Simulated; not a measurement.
# Stretching the linear Hf chain

Wanted: energy, moment and open channels of the linear Hf chain from 12 % compression to 30 % stretch.

Program: an electronic-structure code. Level of theory: DFT PBE, plane waves, PAW; relaxation of a chain's period, in the first sound run; inputs show where later runs differ. Results are calculated unless marked as measured.

## Step 1: Set-up

The cell holds 1 atom: 1 Hf. Cell: a = 7.500 Å, b = 7.500 Å, c = 3.255 Å, α = 90.0°, β = 90.0°, γ = 90.0°. Vacuum lies along a and b. The structure's axis is c.

## Step 2: The relaxed wire

Band widths follow the bond lengths, so the chain is relaxed first. The atoms and the third cell vector are free; the box across stays fixed as vacuum. Moments are seeded so that a magnetic state can form if it lies lower. A Fermi-Dirac smearing is set since the result may be a metal. The pressure printed is a third of the stress's trace over the whole box, vacuum included; only the stress along the axis is relaxed.

The input, input.yaml:

```yaml
crystal:
  lattice:
    - [7.5, 0.0, 0.0]
    - [0.0, 7.5, 0.0]
    - [0.0, 0.0, 3.255]
  atoms:
    - { symbol: Hf, position: [0.5, 0.5, 0.0], spin: 1.0 }
magnetization:
  spin_polarized: true
kpoints:
  mp_grid: { grid: [1, 1, 25] }
scf:
  occupations: { method: fermi_dirac, width: 0.05 }
hamiltonian:
  xc: pbe
relax:
  cell: { fix: [a, b, alpha, beta, gamma] }
  max_steps: 60
```

Launch:

```console
$ dft run input.yaml --threads 4 --pin off --max-ram 8192MiB --backend cpu --events-out ev --progress --plain --runs-dir out
```

Numbers of over 12 decimals in the logs are rounded to 6 here.

Output:

```text
Engine: dft, aarch64-unknown-linux-gnu
Pseudopotentials: kind: paw
Pseudopotential: Hf, paw, valence charge 26, recommended cutoff 420 eV (normal), Hf.paw
Functional definition: PBE
  parameter kappa = 0.804
  parameter beta = 0.066725
  exchange = pbe_x(kappa = kappa, mu = beta*pi^2/3)
  correlation = pbe_c(beta = beta)
Crystal: 1 atoms, lattice volume = 183.094 Å³
Basis set: ecut = 420 eV, 3587 PW (Γ), exchange–correlation on 108×108×48 points (8 copies of the dense FFT grid, shifted against one another)
Bands: 18, of which v1, the nominal top of the filled ones, is band 13 counted from 1 (12 counted from 0)
Symmetry: 16 space group operations
Space group: P4/mmm (ITA 123), of the structure as read, at distance tolerance 5.7e-5 Å
Magnetic group: BNS 123.339 (UNI 999), of the structure as read, at distance tolerance 5.7e-5 Å
k-points: 13 of 25
Non-local potential: Hf, projectors of the file, l = 0: 3, l = 1: 2, l = 2: 2, l = 3: 3
PAW form: soft (Blöchl's): semilocal exchange-correlation on the pseudo side does not see the compensation charge
PAW one-centre angular grid: Hf, 590 points (default); XC on 64 Gauss nodes
Initial density: superposition of atomic densities (neutral atoms: chi_scale 0, normalization atom)
Starting moments: Σ|m| = 1 μB on 1 of 1 site
Initial wavefunctions: pseudopotential atomic-orbital guess
Functional: x = pbe(κ = 0.804, μ = 0.219515), c = pbe(β = 0.066725)
SCF iter   1: F=—  HF=-15716.484122 eV  |F-HF|=—  |Δ(HF+E_count)|=         —  Δρ=1.04e-2 (↑1.04e-2 ↓7.28e-3)  dr2=9.14e-1  dr2_m=1.10e-2  M=1.057 μB ∫|m|=1.057 μB  β_m=0.30  ethr=3.10e-3  ⟨swp⟩=4.8  Hψ=1968  notcnv=0
Mixer restart at iter 1: flushing history
preconditioner: auto → LDOS  [metal: Δε(μ)=0.048 eV  Ē_g=11.971 eV  σ=0.050 eV  W_gap=0.23  n_scr=22 (ndim 8)  ℏωp=11.6 eV  f_vac=0.642  D(μ)=4.92/eV (n_scr^D=30)]
spin=Collinear: LDOS preconditioning applied to the charge; magnetization (m = ρ↑ − ρ↓) channel mixes plain (no charge-response kernel on spin).
SCF iter   2: F=—  HF=-15716.428983 eV  |F-HF|=—  |Δ(HF+E_count)|=   5.51e-2  Δρ=6.89e-3 (↑6.89e-3 ↓5.04e-3)  dr2=4.48e-1  dr2_m=5.14e-3  M=1.089 μB ∫|m|=1.089 μB  β_m=0.59  ethr=3.10e-3  ⟨swp⟩=1.7  Hψ=704  notcnv=0
SCF iter   3: F=—  HF=-15716.358791 eV  |F-HF|=—  |Δ(HF+E_count)|=   7.02e-2  Δρ=2.49e-3 (↑2.45e-3 ↓2.49e-3)  dr2=3.00e-2  dr2_m=1.15e-3  M=1.181 μB ∫|m|=1.181 μB  β_m=0.80  ethr=1.72e-3  ⟨swp⟩=2.1  Hψ=668  notcnv=0
SCF iter   4: F=—  HF=-15716.436070 eV  |F-HF|=—  |Δ(HF+E_count)|=         —  Δρ=2.30e-3 (↑2.30e-3 ↓1.67e-3)  dr2=6.91e-3  dr2_m=4.93e-3  M=1.435 μB ∫|m|=1.435 μB  β_m=0.80  ethr=1.16e-4  ⟨swp⟩=2.3  Hψ=902  notcnv=0
Mixer restart at iter 4: flushing history
SCF iter   5: F=—  HF=-15716.446888 eV  |F-HF|=—  |Δ(HF+E_count)|=   1.08e-2  Δρ=2.01e-3 (↑2.01e-3 ↓1.76e-3)  dr2=3.68e-3  dr2_m=4.50e-3  M=1.612 μB ∫|m|=1.612 μB  β_m=0.80  ethr=2.66e-5  ⟨swp⟩=2.1  Hψ=939  notcnv=0
SCF iter   6: F=—  HF=-15716.454942 eV  |F-HF|=—  |Δ(HF+E_count)|=   8.05e-3  Δρ=2.45e-3 (↑2.45e-3 ↓2.30e-3)  dr2=4.66e-3  dr2_m=8.11e-3  M=1.819 μB ∫|m|=1.819 μB  β_m=0.45  ethr=1.42e-5  ⟨swp⟩=2.5  Hψ=948  notcnv=0
SCF iter   7: F=-15716.481150 eV  HF=-15716.475742 eV  |F-HF|=5.41e-3  |Δ(HF+E_count)|=   2.08e-2  Δρ=3.19e-3 (↑3.05e-3 ↓3.19e-3)  dr2=6.70e-3  dr2_m=1.47e-2  M=2.187 μB ∫|m|=2.187 μB  β_m=0.27  ethr=1.42e-5  ⟨swp⟩=2.0  Hψ=920  notcnv=0
SCF iter   8: F=-15716.496361 eV  HF=-15716.490664 eV  |F-HF|=5.70e-3  |Δ(HF+E_count)|=   1.49e-2  Δρ=2.37e-3 (↑2.37e-3 ↓2.35e-3)  dr2=4.43e-3  dr2_m=8.41e-3  M=2.376 μB ∫|m|=2.376 μB  β_m=0.87  ethr=1.42e-5  ⟨swp⟩=2.0  Hψ=879  notcnv=0
SCF iter   9: F=-15716.502762 eV  HF=-15716.501716 eV  |F-HF|=1.05e-3  |Δ(HF+E_count)|=   1.11e-2  Δρ=9.97e-4 (↑8.31e-4 ↓9.97e-4)  dr2=5.28e-4  dr2_m=1.28e-3  M=2.463 μB ∫|m|=2.463 μB  β_m=0.93  ethr=1.42e-5  ⟨swp⟩=2.0  Hψ=921  notcnv=0
SCF iter  10: F=-15716.503164 eV  HF=-15716.502975 eV  |F-HF|=1.89e-4  |Δ(HF+E_count)|=   1.26e-3  Δρ=7.13e-4 (↑5.73e-4 ↓7.13e-4)  dr2=2.75e-4  dr2_m=6.29e-4  M=2.471 μB ∫|m|=2.471 μB  β_m=0.96  ethr=2.03e-6  ⟨swp⟩=2.6  Hψ=791  notcnv=0
SCF iter  11: F=-15716.503343 eV  HF=-15716.503323 eV  |F-HF|=2.02e-5  |Δ(HF+E_count)|=   3.48e-4  Δρ=1.99e-4 (↑1.21e-4 ↓1.99e-4)  dr2=1.76e-5  dr2_m=4.01e-5  M=2.475 μB ∫|m|=2.475 μB  β_m=0.98  ethr=1.06e-6  ⟨swp⟩=2.0  Hψ=784  notcnv=0
SCF iter  12: F=-15716.503366 eV  HF=-15716.503365 eV  |F-HF|=1.12e-6  |Δ(HF+E_count)|=   4.14e-5  Δρ=2.56e-5 (↑2.28e-5 ↓2.56e-5)  dr2=1.11e-6  dr2_m=6.80e-7  M=2.476 μB ∫|m|=2.476 μB  β_m=0.99  ethr=6.78e-8  ⟨swp⟩=2.4  Hψ=846  notcnv=0
SCF iter  13: F=-15716.503367 eV  HF=-15716.503367 eV  |F-HF|=3.91e-7  |Δ(HF+E_count)|=   1.90e-6  Δρ=1.97e-5 (↑1.97e-5 ↓1.17e-5)  dr2=4.41e-7  dr2_m=3.06e-7  M=2.476 μB ∫|m|=2.476 μB  β_m=1.00  ethr=4.26e-9  ⟨swp⟩=2.1  Hψ=818  notcnv=0
SCF iter  14: F=-15716.503367 eV  HF=-15716.503367 eV  |F-HF|=2.47e-7  |Δ(HF+E_count)|=   3.23e-7  Δρ=1.74e-5 (↑1.74e-5 ↓1.24e-5)  dr2=3.12e-7  dr2_m=3.11e-7  M=2.476 μB ∫|m|=2.476 μB  β_m=0.96  ethr=1.70e-9  ⟨swp⟩=2.6  Hψ=845  notcnv=0
SCF iter  15: F=-15716.503367 eV  HF=-15716.503367 eV  |F-HF|=1.60e-7  |Δ(HF+E_count)|=   2.50e-7  Δρ=1.32e-5 (↑1.32e-5 ↓1.15e-5)  dr2=1.57e-7  dr2_m=2.15e-7  M=2.476 μB ∫|m|=2.476 μB  β_m=0.97  ethr=1.20e-9  ⟨swp⟩=2.5  Hψ=836  notcnv=0
SCF iter  16: F=-15716.503367 eV  HF=-15716.503367 eV  |F-HF|=1.19e-8  |Δ(HF+E_count)|=   2.54e-7  Δρ=2.12e-6 (↑2.12e-6 ↓1.30e-6)  dr2=6.22e-9  dr2_m=2.43e-9  M=2.475 μB ∫|m|=2.475 μB  β_m=0.85  ethr=6.05e-10  ⟨swp⟩=2.0  Hψ=828  notcnv=0
SCF iter  17: F=-15716.503367 eV  HF=-15716.503367 eV  |F-HF|=8.24e-10  |Δ(HF+E_count)|=   3.32e-9  Δρ=6.29e-7 (↑6.29e-7 ↓4.16e-7)  dr2=1.03e-9  dr2_m=2.85e-10  M=2.475 μB ∫|m|=2.475 μB  ethr=2.39e-11  ⟨swp⟩=2.1  Hψ=1661  notcnv=0
at 2 of the mixer's solves, the last at iteration 7, it left a direction of its history that read negative out of its fit and stepped the other way along it
SCF 1 converged in 17 iterations: F = -15716.503367 eV  dr2 = 1.03e-9
  greatest PAW one-centre occupation: 0.999 electrons in one spin orbital (limit 2), on the Hf atom at site 0 (counted from 0), in its partial waves of l = 0
relax step   1: F+E_penalty+E_count = -15716.50336740 eV  Δ(F+E_penalty+E_count) = +0.000e0 eV  max|allowed force component| = 0.000e0 eV/Å  Δτ_max = 0.0000 Å  P = -1.205 GPa  Ω = 183.094 Å³  fix = [a, b, alpha, beta, gamma]  reactions: a -0.323, b -0.323 GPa  (17 SCF iters, dr2 threshold 1.00e-7 eV, accepted)
Crystal: 1 atoms, lattice volume = 174.232 Å³
[...]
WARN: the starting moments were not kept: the SCF closed with an absolute magnetisation of 2.3e-5 μB, where they sum to 1 μB in size (1 site). That is at most 0.1 of that sum. Measured as dr2_m measures the in/out step, that magnetisation stands 5.8e-11 eV from none, at or under the dr2_threshold of 1.0e-7 eV: it is no larger than a step whose dr2_m would equal this threshold. The system may hold no moment; this SCF  [...]
SCF 3 converged in 15 iterations: F = -15716.893998 eV  dr2 = 8.33e-11
relax step   3: F+E_penalty+E_count = -15716.89399760 eV  Δ(F+E_penalty+E_count) = -2.482e-1 eV  max|allowed force component| = 0.000e0 eV/Å  Δτ_max = 0.0000 Å  P = -1.539 GPa  Ω = 165.306 Å³  energy of the carried Pulay correction = +7.454e-4 eV  fix = [a, b, alpha, beta, gamma]  reactions: a -0.341, b -0.341 GPa  (15 SCF iters, dr2 threshold 1.00e-7 eV, accepted)
[...]
relax step   4: F+E_penalty+E_count = -15717.09061968 eV  Δ(F+E_penalty+E_count) = -1.966e-1 eV  max|allowed force component| = 0.000e0 eV/Å  Δτ_max = 0.0000 Å  P = -1.163 GPa  Ω = 156.380 Å³  energy of the carried Pulay correction = +1.140e-3 eV  fix = [a, b, alpha, beta, gamma]  reactions: a -0.345, b -0.345 GPa  (12 SCF iters, dr2 threshold 1.00e-7 eV, accepted)
[...]
relax step   5: F+E_penalty+E_count = -15717.17644064 eV  Δ(F+E_penalty+E_count) = -8.582e-2 eV  max|allowed force component| = 0.000e0 eV/Å  Δτ_max = 0.0000 Å  P = -0.371 GPa  Ω = 147.454 Å³  energy of the carried Pulay correction = +1.550e-3 eV  fix = [a, b, alpha, beta, gamma]  reactions: a -0.374, b -0.374 GPa  (22 SCF iters, dr2 threshold 1.00e-7 eV, accepted)
[...]
relax step   6: F+E_penalty+E_count = -15717.17786700 eV  Δ(F+E_penalty+E_count) = -1.426e-3 eV  max|allowed force component| = 0.000e0 eV/Å  Δτ_max = 0.0000 Å  P = -0.235 GPa  Ω = 146.112 Å³  energy of the carried Pulay correction = +1.613e-3 eV  fix = [a, b, alpha, beta, gamma]  reactions: a -0.377, b -0.377 GPa  (11 SCF iters, dr2 threshold 1.00e-7 eV, accepted)
[...]
relax step   7: F+E_penalty+E_count = -15717.17788346 eV  Δ(F+E_penalty+E_count) = -1.646e-5 eV  max|allowed force component| = 0.000e0 eV/Å  Δτ_max = 0.0000 Å  P = -0.251 GPa  Ω = 146.264 Å³  energy of the carried Pulay correction = +1.606e-3 eV  fix = [a, b, alpha, beta, gamma]  reactions: a -0.377, b -0.377 GPa  (8 SCF iters, dr2 threshold 6.29e-9 eV, accepted)
Basis set: ecut = 420 eV, 2873 PW (Γ), exchange–correlation on 108×108×36 points (8 copies of the dense FFT grid, shifted against one another)
Initial wavefunctions: pseudopotential atomic-orbital guess (no wavefunctions were taken with the density)
iter 1 solved again at ethr=3.72e-8 eV; its pass at ethr=3.10e-3 eV (dr2=9.68e-6 eV) is discarded
SCF iter   1: F=—  HF=-15717.177029 eV  |F-HF|=—  |Δ(HF+E_count)|=         —  Δρ=3.51e-5 (↑3.37e-5 ↓3.51e-5)  dr2=1.05e-6  dr2_m=3.31e-9  M=0.168 μB ∫|m|=0.168 μB  β_m=0.65  ethr=3.72e-8  ⟨swp⟩=4.0  Hψ=3614  notcnv=0
preconditioner: auto → LDOS  [metal: Δε(μ)=0.075 eV  Ē_g=12.050 eV  σ=0.050 eV  W_gap=0.36  n_scr=20 (ndim 8)  ℏωp=13.0 eV  f_vac=0.661  D(μ)=2.59/eV (n_scr^D=12)]
spin=Collinear: LDOS preconditioning applied to the charge; magnetization (m = ρ↑ − ρ↓) channel mixes plain (no charge-response kernel on spin).
SCF iter   2: F=—  HF=-15717.177029 eV  |F-HF|=—  |Δ(HF+E_count)|=   1.09e-7  Δρ=1.99e-5 (↑1.99e-5 ↓1.96e-5)  dr2=1.29e-6  dr2_m=2.51e-9  M=0.168 μB ∫|m|=0.168 μB  β_m=0.38  ethr=4.04e-9  ⟨swp⟩=2.8  Hψ=831  notcnv=0
SCF iter   3: F=—  HF=-15717.177027 eV  |F-HF|=—  |Δ(HF+E_count)|=   1.28e-6  Δρ=1.23e-5 (↑1.20e-5 ↓1.23e-5)  dr2=1.74e-7  dr2_m=1.52e-9  M=0.168 μB ∫|m|=0.168 μB  β_m=0.53  ethr=4.04e-9  ⟨swp⟩=2.1  Hψ=811  notcnv=0
SCF iter   4: F=—  HF=-15717.177028 eV  |F-HF|=—  |Δ(HF+E_count)|=   3.26e-7  Δρ=2.30e-6 (↑2.30e-6 ↓1.96e-6)  dr2=5.38e-9  dr2_m=8.34e-10  M=0.168 μB ∫|m|=0.168 μB  β_m=0.77  ethr=6.70e-10  ⟨swp⟩=2.0  Hψ=776  notcnv=0
SCF iter   5: F=—  HF=-15717.177028 eV  |F-HF|=—  |Δ(HF+E_count)|=   1.65e-8  Δρ=5.93e-7 (↑5.93e-7 ↓4.17e-7)  dr2=4.91e-10  dr2_m=2.62e-10  M=0.168 μB ∫|m|=0.168 μB  β_m=0.88  ethr=2.07e-11  ⟨swp⟩=2.0  Hψ=788  notcnv=0
SCF iter   6: F=—  HF=-15717.177028 eV  |F-HF|=—  |Δ(HF+E_count)|=  9.17e-10  Δρ=3.12e-7 (↑3.12e-7 ↓2.93e-7)  dr2=1.08e-10  dr2_m=1.08e-10  M=0.168 μB ∫|m|=0.168 μB  β_m=0.94  ethr=1.89e-12  ⟨swp⟩=2.0  Hψ=817  notcnv=0
SCF iter   7: F=—  HF=-15717.177028 eV  |F-HF|=—  |Δ(HF+E_count)|=  4.95e-10  Δρ=1.51e-7 (↑1.51e-7 ↓1.06e-7)  dr2=2.97e-11  dr2_m=1.58e-11  M=0.168 μB ∫|m|=0.169 μB  β_m=0.93  ethr=1.00e-12  ⟨swp⟩=2.2  Hψ=812  notcnv=0
SCF iter   8: F=-15717.177028 eV  HF=-15717.177028 eV  |F-HF|=3.64e-12  |Δ(HF+E_count)|=  8.00e-11  Δρ=3.91e-8 (↑3.91e-8 ↓2.46e-8)  dr2=6.28e-12  dr2_m=6.36e-13  M=0.168 μB ∫|m|=0.169 μB  ethr=1.00e-12  ⟨swp⟩=4.3  Hψ=2351  notcnv=0
SCF 8 converged in 8 iterations: F = -15717.177028 eV  dr2 = 6.28e-12
relax step   8: F+E_penalty+E_count = -15717.17702782 eV  Δ(F+E_penalty+E_count) = +8.556e-4 eV  max|allowed force component| = 0.000e0 eV/Å  Δτ_max = 0.0000 Å  P = -0.255 GPa  Ω = 146.264 Å³  fix = [a, b, alpha, beta, gamma]  reactions: a -0.380, b -0.380 GPa  stress off target by 4.91e-3 GPa on what of the cell is left free  SCF on the basis re-selected at this cell (its energy is not comparable with the rows above)  (8 SCF iters)
basis re-selected at this cell: Δ(F+E_penalty+E_count) = +8.556e-4 eV, ΔP = -0.003 GPa vs the last step (what re-selecting the basis moved, of the pressure what is left beyond the Pulay correction that the steps carried, after the strain that the cell walked since its last selection, with what the two solves' SCF thresholds leave and, on support functions, any second-order correction that the steps lacked; it is no measure of the basis error at this ecutwfc). The dense FFT grid was sized anew with the basis: this SCF ran on 54×54×18 points, the steps before it on 54×54×24, so part of this shift can come from that change (see relax.cell in the input reference). [rest of the remark cut]
SCF converged after 8 iterations
Magnetization: 0.1685 μB (13.0842 up, 12.9158 down)
Absolute magnetization: 0.1694 μB (∫|ρ↑−ρ↓|, with the PAW one-centre terms)
Spin contamination: 0.0007 ħ² per cell (⟨S²⟩ above its minimum at these occupations)
Per-site moments (μB) at R_I (Å): [(0.063028, 1.072600)]
Free energy (F): -15717.177028 eV
Harris-Foulkes:  -15717.177028 eV  (|F-HF|=3.64e-12)
Internal energy: -15717.155001 eV  (E = F + TS)
E sigma→0 (E₀):  -15717.166015 eV
Entropy (-TS):   -0.022027 eV (-22.027 meV/atom)
Fermi energy:    0.372982 eV
--- Per-component energies (eV) ---
  E_band       = -484.090539
  E_kinetic    = 425.903339
  E_local      = -11772.778725  (includes V_loc(G=0)·N_el)
  E_nonlocal   = -1244.502471
  E_hartree    = 5474.325610
  E_xc         = -297.834905
  E_vxc        = -263.012714  (∫ρ·V_xc dr)
  E_paw        = -6927.759997  (= ΣΔE_a)
  E_vpaw       = 1421.649148  (= ΣTr[D̂ρ^β])
  E_aug_tail   = -0.000001  (compensation charges beyond the density's cutoff)
  E_ewald      = -1374.507851
  E_smearing   = -0.022027  (= −TS)
  E_closure    = -0.000000  (closes the sum)
  Σ components = -15717.177028   (vs F -15717.177028, Δ=0.00e0)
--- Forces (eV/Å), atoms counted from 1 ---
  atom   1  Hf     0.00000000     0.00000000     0.00000000
  max |Σ_I F_I| component: 5.05e-29 eV/Å
--- Stress (GPa, compression-positive) ---
       -0.379568       0.000000       0.000000
        0.000000      -0.379568       0.000000
        0.000000       0.000000      -0.004913
  P = ⅓ Tr σ = -0.2547 GPa (-2.547 kbar)
--- Relaxed structure (7 steps of the walk, 7 accepted, 1 SCFs on fresh bases) ---
  F+E_penalty+E_count = -15717.17702782 eV   max|allowed force component| = 0.000e0 eV/Å   (the final SCF, on the basis selected at the relaxed cell)
  cell:  # Å, volume = 146.2636 Å³
    - [7.5, 0.0, 0.0]
    - [0.0, 7.5, 0.0]
    - [0.0, 0.0, 2.600243]
  atoms:
    - { symbol: Hf, position: [0.5, 0.5, 0.0] }
```

Wall time 19 s (4 threads of Arm Neoverse V2, shared host); peak memory 0.46 GiB; 68 s of CPU time.

Relaxation path:

```tsv
step	energy less that of the first step (eV)	largest force component (eV/Å)	pressure (GPa)	volume (Å³)
1	0.0000	0.0000	-1.20	183.09
2	-0.1424	0.0000	-0.91	174.23
3	-0.3906	0.0000	-1.54	165.31
4	-0.5873	0.0000	-1.16	156.38
5	-0.6731	0.0000	-0.37	147.45
6	-0.6745	0.0000	-0.23	146.11
7	-0.6745	0.0000	-0.25	146.26
8*	-0.6737	0.0000	-0.25	146.26
```

Relaxation steps marked * repeat the geometry before them on a plane-wave basis chosen anew for their cell, so energy and pressure can jump there.

```tsv
cell as run	before	after	change
c (Å)	3.255	2.600	-20.1 %
```

The relaxed structure:

```xyz
1
Lattice="7.5000 0.0000 0.0000 0.0000 7.5000 0.0000 0.0000 0.0000 2.6002" Properties=species:S:1:pos:R:3
Hf    3.7500    3.7500    0.0000
```

Numbers from this step:

- energy at zero smearing: -15717.1660 eV
- total moment: 0.1685 μB
- absolute moment: 0.1694 μB
- cell length along the wire: 2.600 Å

The cell's length comes to 2.600 Å with an absolute moment of 0.17 μB a cell. That is -20 % against the start, more than a small adjustment.

The cell shrank by 20.1 % in its periodic edges.

## Step 3: At a set period, period over the relaxed period 0.88, k-mesh 1×1×35

This step: DFT PBE, plane waves, PAW; channels and complex bands of a perfect chain.

The period is set to 0.88 times the relaxed one: shorter bonds widen the bands.

The cell differs from the one that the last finished run ended in (c 2.600 → 2.288 Å).

input.yaml, the sections that differ from step 2:

```yaml
crystal:
  lattice:
    - [7.5, 0.0, 0.0]
    - [0.0, 7.5, 0.0]
    - [0.0, 0.0, 2.2882134168]
  atoms:
    - { symbol: Hf, position: [0.5, 0.5, 0.0], spin: 0.06 }
kpoints:
  mp_grid: { grid: [1, 1, 35] }
output:
  transmission:
    e_range: [-2, 2]
    de: 0.035
    kmesh: [1, 1]
    reduced_basis: true
    leads: [[0, 0]]
  stress: true
# magnetization, scf, hamiltonian: as in step 2
# relax: removed
```

Output:

```text
[...]
Crystal: 1 atoms, lattice volume = 128.712 Å³
Basis set: ecut = 420 eV, 2511 PW (Γ)
Bands: 18, of which v1, the nominal top of the filled ones, is band 13 counted from 1 (12 counted from 0)
Symmetry: 16 space group operations
[...]
k-points: 18 of 35
[...]
Starting moments: Σ|m| = 0.06 μB on 1 of 1 site
[...]
SCF iter   1: F=—  HF=-15715.696453 eV  |F-HF|=—  |Δ(HF+E_count)|=         —  Δρ=1.78e-2 (↑1.74e-2 ↓1.78e-2)  dr2=2.76e0  dr2_m=6.40e-5  M=0.064 μB ∫|m|=0.064 μB  β_m=0.30  ethr=3.10e-3  ⟨swp⟩=5.5  Hψ=3134  notcnv=0
[...]
SCF iter  22: F=-15716.651351 eV  HF=-15716.651351 eV  |F-HF|=1.82e-12  |Δ(HF+E_count)|=  2.13e-10  Δρ=1.30e-8 (↑1.30e-8 ↓1.11e-8)  dr2=5.90e-14  dr2_m=1.52e-13  M=0.340 μB ∫|m|=0.340 μB  ethr=1.00e-12  ⟨swp⟩=3.4  Hψ=2328  notcnv=0
SCF 1 converged in 22 iterations: F = -15716.651351 eV  dr2 = 5.90e-14
[...]
transmission: 6 of 36 steps passed
transmission: 9 of 36 steps passed
[...]
transmission: 36 of 36 steps passed
SCF converged after 22 iterations
Magnetization: 0.3397 μB (13.1699 up, 12.8301 down)
Absolute magnetization: 0.3417 μB (∫|ρ↑−ρ↓|, with the PAW one-centre terms)
[...]
Per-site moments (μB) at R_I (Å): [(0.099005, 0.943888)]
Free energy (F): -15716.651351 eV
[...]
Internal energy: -15716.630070 eV  (E = F + TS)
E sigma→0 (E₀):  -15716.640710 eV
Entropy (-TS):   -0.021281 eV (-21.281 meV/atom)
Fermi energy:    0.655753 eV
[...]
--- Stress (GPa, compression-positive) ---
       -0.424073       0.000000       0.000000
        0.000000      -0.424073       0.000000
        0.000000       0.000000      10.863931
  P = ⅓ Tr σ = 3.3386 GPa (33.386 kbar)
--- Band table (eV; the first three rows and the last of 36) ---
  k-point 0 ↑: bands = [... 9 lower, -11.2640, -11.0294, -2.9819, -1.2003, 0.3915, 0.5234, 1.8781, 1.8781, ... 1 higher]
  k-point 1 ↑: bands = [... 9 lower, -11.2651, -11.0378, -2.9067, -1.1384, 0.4111, 0.5426, 1.8830, 1.8830, ... 1 higher]
  k-point 2 ↑: bands = [... 9 lower, -11.2685, -11.0618, -2.6978, -0.9418, 0.4696, 0.6001, 1.8948, 1.8948, ... 1 higher]
  k-point 17 ↓: bands = [... 9 lower, -11.1056, -11.1056, -1.5912, -1.5912, 3.8401, 4.2305, 4.2591, 6.0900, ... 1 higher]
--- Transmission ---
  basis      : 497 plane waves across, 3 finite elements along
  points     : 1, standing for a mesh of 1 x 1
  filling    : by the input's occupations and mesh, since the crystals that have channels conduct as metals do. If one of these is a semiconductor, that mesh has misplaced its level
  energies   : 115 from -2.000000 to 1.990000 eV about the Fermi level, 0.035000 eV apart; the leads are filled to 0.000000 eV, and channels, transmission and decay are at -0.005000 eV
  crystal 0  : Hf1, at the sites [0, 0], period 2.2882 Å: whole cells are its period
    offset         : up to 0.0000 Å between an atom of the period and one for which it stands
    filled         : 7.1 meV over the level at which it is neutral
    channels       : 6.000000e0 up, 5.000000e0 down
    conductance    : 7.2875e14 S/m² at 300 K; may be off by some 0.0 % by where its bands' edges are placed, 0.7 % from the distance to neutral
```

Elapsed: 26 s, on 4 threads; peak memory 0.51 GiB; 89 s of CPU time.

This step gave:

| Item | Value |
| --- | --- |
| energy at zero smearing | -15716.6407 eV |
| total moment | 0.3397 μB |
| absolute moment | 0.3417 μB |
| channels at the energy nearest the Fermi level, spin up | 6 |
| channels at the energy nearest the Fermi level, spin down | 5 |
| conductance of the lead as this run defines it | 5.291 G₀ |
| band gap | 0 eV |

The open channels of the lead by energy, zero at the Fermi level:

```tsv
energy (eV)	spin up	spin down
-2.00	3	3
-1.90	3	3
-1.79	4	3
-1.69	4	3
-1.58	4	4
-1.48	4	4
-1.37	4	4
-1.23	4	4
-1.12	4	4
-1.02	4	4
-0.92	4	4
-0.81	4	4
-0.70	4	4
-0.60	4	4
-0.49	4	4
-0.39	4	4
-0.28	4	4
-0.18	5	4
-0.07	6	4
-0.01	6	5
0.07	6	5
0.17	6	6
0.28	6	6
0.38	6	6
0.48	6	6
0.59	6	6
0.69	6	6
0.80	6	6
0.91	6	6
1.01	6	6
1.11	6	6
1.22	6	6
1.36	4	6
1.47	4	4
1.57	4	4
1.68	4	4
1.78	4	4
1.89	4	4
1.99	4	4
```

At the computed energy nearest the Fermi level there are 6 spin-up and 5 spin-down channels, and the thermal average gives 5.29 G₀.

[end of part 1 of 3]

[Logs are printed without paths, hosts, clocks, repeated set-up lines and the standing remarks that a program may print on its own settings, such as how far it seeks lower states.]

[Hosts, paths, dates, database ids (printed as entryN), source tags and the programs' standing remarks are cut or masked in the printed files.]
